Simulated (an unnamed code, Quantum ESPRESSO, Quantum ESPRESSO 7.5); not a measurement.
**F-GeGe-F chair, 1 layer in a field-effect set-up**

Wanted: induced charge and band edges of F-GeGe-F chair, 1 layer beside a charged plate.

Calculated with Quantum ESPRESSO 7.5; plane-wave DFT, PBE, GBRV ultrasoft pseudopotentials (geometry by the unnamed code with PAW datasets; geometry under PBE).

## Step 1: The structure

The cell holds 4 atoms: 2 F and 2 Ge. Its edges and angles: a = 3.960 Å, b = 3.960 Å, c = 26.340 Å, α = 90.0°, β = 90.0°, γ = 120.0°. Vacuum lies along c.

This sheet is a model structure: its symmetry is held, and its stability is not tested here.

## Step 2: Geometry from the unnamed code

A relaxation in the unnamed code fixes the structure of this slab for the runs on it.

Contents of input.yaml:

```yaml
crystal:
  lattice:
    - [3.96, 0.0, 0.0]
    - [-1.98, 3.429460599, 0.0]
    - [0.0, 0.0, 26.34]
  atoms:
    - { symbol: F, position: [0.6666666667, 0.3333333333, 0.4176157935] }
    - { symbol: Ge, position: [0.6666666667, 0.3333333333, 0.4848139711] }
    - { symbol: Ge, position: [0.3333333333, 0.6666666667, 0.5151860289] }
    - { symbol: F, position: [0.3333333333, 0.6666666667, 0.5823842065] }
kpoints:
  mp_grid: { grid: [12, 12, 1] }
hamiltonian:
  xc: pbe
scf:
  occupations: { method: fermi_dirac, width: 0.05 }
  convergence: { dr2_threshold: 1.0e-08 }
efield:
  axis: 3
  dipole_correction: true
  ramp_position: 0.97
  ramp_width: 0.04
relax:
  f_tol: 0.01
  cell: { fix: [c, alpha, beta] }
output:
  write_potential: true
  write_density: true
  volumetric_format: npy
```

Started as:

```bash
dft run input.yaml --threads 4 --pin off --max-ram 8192MiB --backend cpu --events-out ev --progress --plain --runs-dir out
```

Numbers of over 12 decimals in the logs are rounded to 6 here.

What it wrote:

```text
Warning: relax.cell: scf.convergence.dr2_threshold = 1e-8 eV is looser than the 4e-10 eV advised for a relaxation that steers and ends on the stress (1e-10 eV for each atom of the cell: 4). What an SCF threshold leaves in a stress goes as its square root, and in the free energy as the threshold itself, and one threshold admits the most on a small cell: [figures from the program's tests cut] Set scf.convergence.dr2_threshold to 4e-10 eV or tighter. The threshold is an SCF's pass mark: one that does not reach it within its budget of iterations ends unconverged, or closes short of it on a stop that the run arms, and scf.convergence.dr2_threshold's page says what that costs each kind of run
Engine: dft, aarch64-unknown-linux-gnu
Pseudopotentials: kind: paw
Pseudopotential: F, paw, valence charge 7, recommended cutoff 420 eV (normal), F.paw
Pseudopotential: Ge, paw, valence charge 14, recommended cutoff 420 eV (normal), Ge.paw
Functional definition: PBE
  parameter kappa = 0.804
  parameter beta = 0.066725
  exchange = pbe_x(kappa = kappa, mu = beta*pi^2/3)
  correlation = pbe_c(beta = beta)
Crystal: 4 atoms, lattice volume = 357.715 Å³
Basis set: ecut = 420 eV, 7085 PW (Γ), exchange–correlation on 54×54×360 points (8 copies of the dense FFT grid, shifted against one another)
Bands: 26, of which v1, the nominal top of the filled ones, is band 21 counted from 1 (20 counted from 0)
Symmetry: 6 space group operations
k-points: 19 of 144 (time reversal used)
Non-local potential: F, projectors of the file, l = 0: 2, l = 1: 2, l = 2: 1
Non-local potential: Ge, projectors of the file, l = 0: 2, l = 1: 2, l = 2: 3, l = 3: 1
PAW form: soft (Blöchl's): semilocal exchange-correlation on the pseudo side does not see the compensation charge
PAW one-centre angular grid: F, 110 points (default); XC on 64 Gauss nodes
PAW one-centre angular grid: Ge, 590 points (default); XC on 64 Gauss nodes
Initial density: superposition of atomic densities (neutral atoms: chi_scale 0, normalization atom), corrected by the library's trained network
Initial wavefunctions: pseudopotential atomic-orbital guess
Functional: x = pbe(κ = 0.804, μ = 0.219515), c = pbe(β = 0.066725)
SCF iter   1: F=—  HF=-10206.313076 eV  |F-HF|=—  |Δ(HF+E_count)|=         —  Δρ=2.45e-3  dr2=1.68e-2  ethr=1.77e-3  p=-0.000 e·Å  D=-4.00e-6 V/Å  ΔV_dip=0.00 eV  dr2_dipole=2.23e-10  V_vac-E_F(+/−)=6.46/6.46 eV  ⟨swp⟩=7.1  Hψ=2458  notcnv=0
efield: sawtooth ramp at fractional position 0.9700 (set: `efield.ramp_position`, or a place that a band, a saddle search or an elastic batch's reference lends), width 0.0400; the density the first Hamiltonian is built on has a dipole p = -0.000 e·Å; the dipole correction subtracts the counter field D = -4.00e-6 V/Å, which shifts the + side's vacuum level by +0.00 eV against the − side's; the planar-averaged density in the ramp window peaks in size at 5.7e-6 e/Å³
preconditioner: auto → Resta (q_TF=auto, 1.909 Å⁻¹)  ε∞=1.4  [insulator: Δε(μ)=0.833 eV  Ē_g=20.911 eV  σ=0.050 eV  W_gap=1.00  n_scr=46 (ndim 8)  ℏωp=12.7 eV  f_vac=0.775  D(μ)=0.00/eV (n_scr^D=0)  ε∞_Penn≈1.4  vacuum switching on, ρ_ref=3.2e-2 e/Å³]
SCF iter   2: F=—  HF=-10206.310783 eV  |F-HF|=—  |Δ(HF+E_count)|=   2.29e-3  Δρ=1.36e-3  dr2=4.72e-3  ethr=4.01e-5  p=-0.000 e·Å  D=-1.00e-5 V/Å  ΔV_dip=0.00 eV  dr2_dipole=1.43e-9  V_vac-E_F(+/−)=6.39/6.39 eV  ⟨swp⟩=2.2  Hψ=1027  notcnv=0  defer=10
SCF iter   3: F=—  HF=-10206.310663 eV  |F-HF|=—  |Δ(HF+E_count)|=   1.21e-4  Δρ=6.93e-4  dr2=1.24e-3  ethr=1.12e-5  p=0.000 e·Å  D=3.12e-6 V/Å  ΔV_dip=-0.00 eV  dr2_dipole=1.69e-9  V_vac-E_F(+/−)=6.41/6.41 eV  ⟨swp⟩=2.0  Hψ=760  notcnv=0  defer=10
SCF iter   4: F=—  HF=-10206.310970 eV  |F-HF|=—  |Δ(HF+E_count)|=   3.08e-4  Δρ=1.18e-4  dr2=3.83e-5  ethr=2.96e-6  p=-0.000 e·Å  D=-1.14e-5 V/Å  ΔV_dip=0.00 eV  dr2_dipole=1.52e-9  V_vac-E_F(+/−)=6.41/6.41 eV  ⟨swp⟩=2.1  Hψ=678  notcnv=0  defer=10
SCF iter   5: F=—  HF=-10206.311074 eV  |F-HF|=—  |Δ(HF+E_count)|=   1.04e-4  Δρ=2.65e-5  dr2=1.59e-6  ethr=9.11e-8  p=0.000 e·Å  D=1.76e-5 V/Å  ΔV_dip=-0.00 eV  dr2_dipole=1.51e-8  V_vac-E_F(+/−)=6.41/6.42 eV  ⟨swp⟩=3.2  Hψ=953  notcnv=0  defer=10
SCF iter   6: F=—  HF=-10206.311099 eV  |F-HF|=—  |Δ(HF+E_count)|=   2.49e-5  Δρ=1.00e-5  dr2=3.39e-7  ethr=3.80e-9  p=-0.000 e·Å  D=-3.25e-5 V/Å  ΔV_dip=0.00 eV  dr2_dipole=2.52e-8  V_vac-E_F(+/−)=6.42/6.42 eV  ⟨swp⟩=2.0  Hψ=887  notcnv=0  defer=10
SCF iter   7: F=—  HF=-10206.311100 eV  |F-HF|=—  |Δ(HF+E_count)|=   2.38e-7  Δρ=9.22e-6  dr2=3.89e-7  ethr=8.08e-10  p=0.000 e·Å  D=3.10e-5 V/Å  ΔV_dip=-0.00 eV  dr2_dipole=3.99e-8  V_vac-E_F(+/−)=6.42/6.42 eV  ⟨swp⟩=2.0  Hψ=693  notcnv=0  defer=10
SCF iter   8: F=—  HF=-10206.311100 eV  |F-HF|=—  |Δ(HF+E_count)|=   1.30e-8  Δρ=3.94e-6  dr2=6.86e-8  ethr=8.08e-10  p=0.000 e·Å  D=9.85e-6 V/Å  ΔV_dip=-0.00 eV  dr2_dipole=6.87e-9  V_vac-E_F(+/−)=6.42/6.42 eV  ⟨swp⟩=1.5  Hψ=498  notcnv=0  defer=10
SCF iter   9: F=-10206.311100 eV  HF=-10206.311100 eV  |F-HF|=8.44e-10  |Δ(HF+E_count)|=   5.09e-8  Δρ=8.95e-7  dr2=3.11e-9  ethr=2.38e-11  p=-0.000 e·Å  D=-1.79e-6 V/Å  ΔV_dip=0.00 eV  dr2_dipole=2.60e-10  V_vac-E_F(+/−)=6.42/6.42 eV  ⟨swp⟩=7.0  Hψ=3027  notcnv=0
SCF 1 converged in 9 iterations: F = -10206.311100 eV  dr2 = 3.11e-9
  greatest PAW one-centre occupation: 0.999 electrons in one spin orbital (limit 2), on the Ge atom at site 1 (counted from 0), in its partial waves of l = 2
relax step   1: F+E_penalty+E_count = -10206.31109963 eV  Δ(F+E_penalty+E_count) = +0.000e0 eV  max|allowed force component| = 3.015e-1 eV/Å  Δτ_max = 0.0000 Å  P = +0.773 GPa  Ω = 357.715 Å³  fix = [c, alpha, beta]  reactions: c -0.582 GPa  (9 SCF iters, accepted)
Crystal: 4 atoms, lattice volume = 392.948 Å³
Basis set: ecut = 420 eV, 7595 PW (Γ), exchange–correlation on 54×54×360 points (8 copies of the dense FFT grid, shifted against one another)
Initial density: handed on by an earlier stage of this run
Initial wavefunctions: those handed on with the density
iter 1 solved again at ethr=5.81e-4 eV; its pass at ethr=3.10e-3 eV (dr2=2.44e-1 eV) is discarded
SCF iter   1: F=—  HF=-10206.560047 eV  |F-HF|=—  |Δ(HF+E_count)|=         —  Δρ=1.43e-2  dr2=2.45e-1  ethr=5.81e-4  p=0.000 e·Å  D=9.18e-6 V/Å  ΔV_dip=-0.00 eV  dr2_dipole=3.19e-10  V_vac-E_F(+/−)=6.93/6.93 eV  ⟨swp⟩=1.1  Hψ=3083  notcnv=0
[...]
relax step   6: F+E_penalty+E_count = -10206.59245899 eV  Δ(F+E_penalty+E_count) = -5.506e-2 eV  max|allowed force component| = 4.282e-3 eV/Å  Δτ_max = 0.0000 Å  P = +0.188 GPa  Ω = 403.463 Å³  fix = [c, alpha, beta]  reactions: c -0.004 GPa  stress off target by 2.85e-1 GPa on what of the cell is left free  SCF on the basis re-selected at this cell (its energy is not comparable with the rows above)  (6 SCF iters)
[...]
relax step   7: F+E_penalty+E_count = -10206.59902058 eV  Δ(F+E_penalty+E_count) = -6.562e-3 eV  max|allowed force component| = 3.017e-2 eV/Å  Δτ_max = 0.0126 Å  P = +0.060 GPa  Ω = 414.036 Å³  energy of the carried Pulay correction = -5.272e-3 eV  fix = [c, alpha, beta]  reactions: c +0.010 GPa  (6 SCF iters, accepted)
[...]
relax step   8: F+E_penalty+E_count = -10206.59776702 eV  Δ(F+E_penalty+E_count) = +1.254e-3 eV  max|allowed force component| = 6.967e-3 eV/Å  Δτ_max = 0.0009 Å  P = +0.005 GPa  Ω = 418.024 Å³  energy of the carried Pulay correction = -7.567e-3 eV  fix = [c, alpha, beta]  reactions: c +0.010 GPa  (7 SCF iters, accepted)
iter 1 solved again at ethr=1.72e-7 eV; its pass at ethr=3.10e-3 eV (dr2=7.24e-5 eV) is discarded
SCF iter   1: F=—  HF=-10206.582094 eV  |F-HF|=—  |Δ(HF+E_count)|=         —  Δρ=4.27e-4  dr2=2.99e-5  ethr=1.72e-7  p=0.000 e·Å  D=7.55e-6 V/Å  ΔV_dip=-0.00 eV  dr2_dipole=1.25e-14  V_vac-E_F(+/−)=7.03/7.03 eV  ⟨swp⟩=3.5  Hψ=3894  notcnv=0
efield: sawtooth ramp at fractional position 0.9700 (set: `efield.ramp_position`, or a place that a band, a saddle search or an elastic batch's reference lends), width 0.0400; the density the first Hamiltonian is built on has a dipole p = 0.000 e·Å; the dipole correction subtracts the counter field D = 7.55e-6 V/Å, which shifts the + side's vacuum level by -0.00 eV against the − side's; the planar-averaged density in the ramp window peaks in size at 1.1e-5 e/Å³
preconditioner: auto → LDOS  [insulator: Δε(μ)=0.869 eV  Ē_g=20.540 eV  σ=0.050 eV  W_gap=0.67  n_scr=56 (ndim 8)  ℏωp=11.8 eV  f_vac=0.792  D(μ)=0.21/eV (n_scr^D=2)  ε∞_Penn≈1.3  β→1.0]
SCF iter   2: F=—  HF=-10206.606266 eV  |F-HF|=—  |Δ(HF+E_count)|=   2.42e-2  Δρ=6.51e-5  dr2=1.03e-5  ethr=7.13e-8  p=0.000 e·Å  D=7.35e-6 V/Å  ΔV_dip=-0.00 eV  dr2_dipole=3.24e-14  V_vac-E_F(+/−)=7.03/7.03 eV  ⟨swp⟩=3.2  Hψ=1169  notcnv=0  defer=1
SCF iter   3: F=—  HF=-10206.606173 eV  |F-HF|=—  |Δ(HF+E_count)|=   9.31e-5  Δρ=4.32e-5  dr2=5.79e-6  ethr=2.45e-8  p=0.000 e·Å  D=7.51e-6 V/Å  ΔV_dip=-0.00 eV  dr2_dipole=4.07e-16  V_vac-E_F(+/−)=7.03/7.03 eV  ⟨swp⟩=2.0  Hψ=711  notcnv=0  defer=1
SCF iter   4: F=—  HF=-10206.606117 eV  |F-HF|=—  |Δ(HF+E_count)|=   5.59e-5  Δρ=4.05e-6  dr2=6.51e-8  ethr=1.38e-8  p=0.000 e·Å  D=7.48e-6 V/Å  ΔV_dip=-0.00 eV  dr2_dipole=7.00e-15  V_vac-E_F(+/−)=7.03/7.03 eV  ⟨swp⟩=2.0  Hψ=645  notcnv=0  defer=1
SCF iter   5: F=—  HF=-10206.606127 eV  |F-HF|=—  |Δ(HF+E_count)|=   1.02e-5  Δρ=1.74e-6  dr2=1.02e-8  ethr=2.38e-11  p=0.000 e·Å  D=7.42e-6 V/Å  ΔV_dip=-0.00 eV  dr2_dipole=1.39e-14  V_vac-E_F(+/−)=7.03/7.03 eV  ⟨swp⟩=13.0  Hψ=3610  notcnv=0
SCF iter   6: F=-10206.606129 eV  HF=-10206.606128 eV  |F-HF|=3.31e-8  |Δ(HF+E_count)|=   1.38e-6  Δρ=2.14e-7  dr2=1.18e-10  ethr=2.38e-11  p=0.000 e·Å  D=7.46e-6 V/Å  ΔV_dip=-0.00 eV  dr2_dipole=4.41e-15  V_vac-E_F(+/−)=7.03/7.03 eV  ⟨swp⟩=9.7  Hψ=3138  notcnv=0
SCF 9 converged in 6 iterations: F = -10206.606129 eV  dr2 = 1.18e-10
  greatest PAW one-centre occupation: 0.998 electrons in one spin orbital (limit 2), on the Ge atom at site 1 (counted from 0), in its partial waves of l = 2
relax step   9: F+E_penalty+E_count = -10206.60612853 eV  Δ(F+E_penalty+E_count) = -8.362e-3 eV  max|allowed force component| = 6.972e-3 eV/Å  Δτ_max = 0.0000 Å  P = +0.015 GPa  Ω = 418.024 Å³  fix = [c, alpha, beta]  reactions: c +0.003 GPa  stress off target by 2.14e-2 GPa on what of the cell is left free  SCF on the basis re-selected at this cell (its energy is not comparable with the rows above)  (6 SCF iters)
basis re-selected at this cell: Δ(F+E_penalty+E_count) = -8.362e-3 eV, ΔP = +0.010 GPa vs the last step (what re-selecting the basis moved, of the pressure what is left beyond the Pulay correction that the steps carried, after the strain that the cell walked since its last selection, with what the two solves' SCF thresholds leave and, on support functions, any second-order correction that the steps lacked; it is no m [...]
WARN: The output density's exchange-correlation potential varies sharply where the density is thin. Do not read a vacuum level from v_tot or v_xc, or from such a field of the output density. On a cell that repeats whose density bears no net charge and no dipole along the vacuum's axis use v_es (v_loc + v_h of the components); under efield.dipole_correction with no amplitude use v_es + v_field, which holds any externa [...]
SCF converged after 6 iterations
Free energy (F): -10206.606129 eV
Harris-Foulkes:  -10206.606128 eV  (|F-HF|=3.31e-8)
Internal energy: -10206.604292 eV  (E = F + TS)
E sigma→0 (E₀):  -10206.605210 eV
Entropy (-TS):   -0.001836 eV (-0.459 meV/atom)
Fermi energy:    -4.885279 eV
Dipole field:    D = 0.000007 V/Å  (p = 0.000017 e·Å, saw-weighted, corrected)
Work function:   Φ+ = 7.0259 eV   Φ− = 7.0261 eV
Levels:          The Fermi level and band energies are counted from a zero that moves with the ramp; work functions are not
--- Per-component energies (eV) ---
  E_band       = -870.368313
  E_kinetic    = 631.250262
  E_local      = -37601.194739  (includes V_loc(G=0)·N_el)
  E_nonlocal   = 983.836984
  E_hartree    = 18101.227132
  E_xc         = -308.130721
  E_vxc        = -330.173388  (∫ρ·V_xc dr)
  E_paw        = -4440.098421  (= ΣΔE_a)
  E_vpaw       = -756.546659  (= ΣTr[D̂ρ^β])
  E_aug_tail   = 0.004771  (compensation charges beyond the density's cutoff)
  E_efield     = 0.000000  (sawtooth field / dipole correction)
  E_vefield    = -0.000082  (∫n·V_field dr)
  E_ewald      = 12426.500440
  E_smearing   = -0.001836  (= −TS)
  E_closure    = -0.000000  (closes the sum)
  Σ components = -10206.606129   (vs F -10206.606129, Δ=0.00e0)
--- Forces (eV/Å), atoms counted from 1 ---
  atom   1  F      0.00000000     0.00000000    -0.00053266
  atom   2  Ge     0.00000000     0.00000000    -0.00697197
  atom   3  Ge     0.00000000    -0.00000000     0.00697127
  atom   4  F      0.00000000    -0.00000000     0.00053331
  max |Σ_I F_I| component: 6.17e-8 eV/Å
--- Stress (GPa, compression-positive) ---
        0.021401       0.000000      -0.000000
        0.000000       0.021401      -0.000000
       -0.000000      -0.000000       0.002618
  P = ⅓ Tr σ = 0.0151 GPa (0.151 kbar)
--- Band table (eV; the first three rows and the last of 19) ---
  k-point 0: bands = [... 17 lower, -8.7418, -8.7418, -5.1251, -4.9210, -4.9210, -2.8887, -0.9656, -0.9656, ... 1 higher]
  k-point 1: bands = [... 17 lower, -8.7418, -8.7344, -6.0295, -5.0278, -4.0500, -2.7852, -0.9969, -0.7170, ... 1 higher]
  k-point 2: bands = [... 17 lower, -8.7427, -8.7154, -6.8931, -5.2746, -3.3937, -2.5428, -0.7655, -0.0528, ... 1 higher]
  k-point 18: bands = [... 17 lower, -8.8428, -8.3977, -8.3977, -6.8947, -0.3959, -0.3959, 0.4621, 0.4621, ... 1 higher]
--- Relaxed structure (7 steps of the walk, 7 accepted, 2 SCFs on fresh bases) ---
  F+E_penalty+E_count = -10206.60612853 eV   max|allowed force component| = 6.972e-3 eV/Å   (the final SCF, on the basis selected at the relaxed cell)
  cell:  # Å, volume = 418.0238 Å³
    - [4.280823, 0.0, 0]
    - [-2.140412, 3.707302, 0]
    - [0, 0, 26.34]
  atoms:
    - { symbol: F, position: [0.666667, 0.333333, 0.421662] }
    - { symbol: Ge, position: [0.666667, 0.333333, 0.488913] }
    - { symbol: Ge, position: [0.333333, 0.666667, 0.511087] }
    - { symbol: F, position: [0.333333, 0.666667, 0.578338] }
```

Wall time 30 s (4 threads of Arm Neoverse V2, shared host); peak memory 0.74 GiB.

Relaxation path:

```csv
step,energy less that of the first step (eV),largest force component (eV/Å),pressure (GPa),volume (Å³)
1,0.0000,0.3015,0.77,357.71
2,-0.1994,0.2395,0.45,392.95
3,-0.2089,0.2645,-0.28,411.33
4,-0.2259,0.0468,-0.03,404.06
5,-0.2263,0.0050,-0.03,403.46
6*,-0.2814,0.0043,0.19,403.46
7,-0.2879,0.0302,0.06,414.04
8,-0.2867,0.0070,0.00,418.02
9*,-0.2950,0.0070,0.02,418.02
```

Relaxation steps marked * repeat the geometry before them on a plane-wave basis chosen anew for their cell, so energy and pressure can jump there.

```csv
cell as run,before,after,change
a (Å),3.960,4.281,+8.1 %
b (Å),3.960,4.281,+8.1 %
```

The atoms that moved most (Å, along periodic axes as changes of fractional coordinates times the final cell, across vacuum about the mean position):

```csv
atom,dx,dy,dz,length
Ge3,0.000,0.000,-0.108,0.108
Ge2,0.000,0.000,0.108,0.108
F1,0.000,0.000,0.107,0.107
F4,0.000,0.000,-0.107,0.107
```

Final coordinates:

```xyz
4
Lattice="4.2808 0.0000 0.0000 -2.1404 3.7073 0.0000 0.0000 0.0000 26.3400" Properties=species:S:1:pos:R:3
F     2.1404    1.2358   11.1066
Ge    2.1404    1.2358   12.8780
Ge    0.0000    2.4715   13.4620
F     0.0000    2.4715   15.2334
```

Numbers from this step:

- free energy: -10206.6061 eV
- energy at zero smearing: -10206.6052 eV
- smearing term TS: 0.001836 eV
- Fermi energy: -4.885 eV
- symmetry operations: 6
- work function of the upper face: 7.026 eV
- work function of the lower face: 7.026 eV
- dipole along the normal: 1.71e-5 e·Å

(Part 1 of 7 ends here.)

[Logs are printed without paths, hosts, clocks, repeated set-up lines and the standing remarks that a program may print on its own settings, such as how far it seeks lower states.]

[Hosts, paths, dates, database ids (printed as entryN), source tags and the programs' standing remarks are cut or masked in the printed files.]

[Maps of the electrostatic potential energy from the unnamed code leave out the sawtooth potential of an applied field or a dipole correction, so their vacuum need not be flat; planar profiles and work functions include it.]
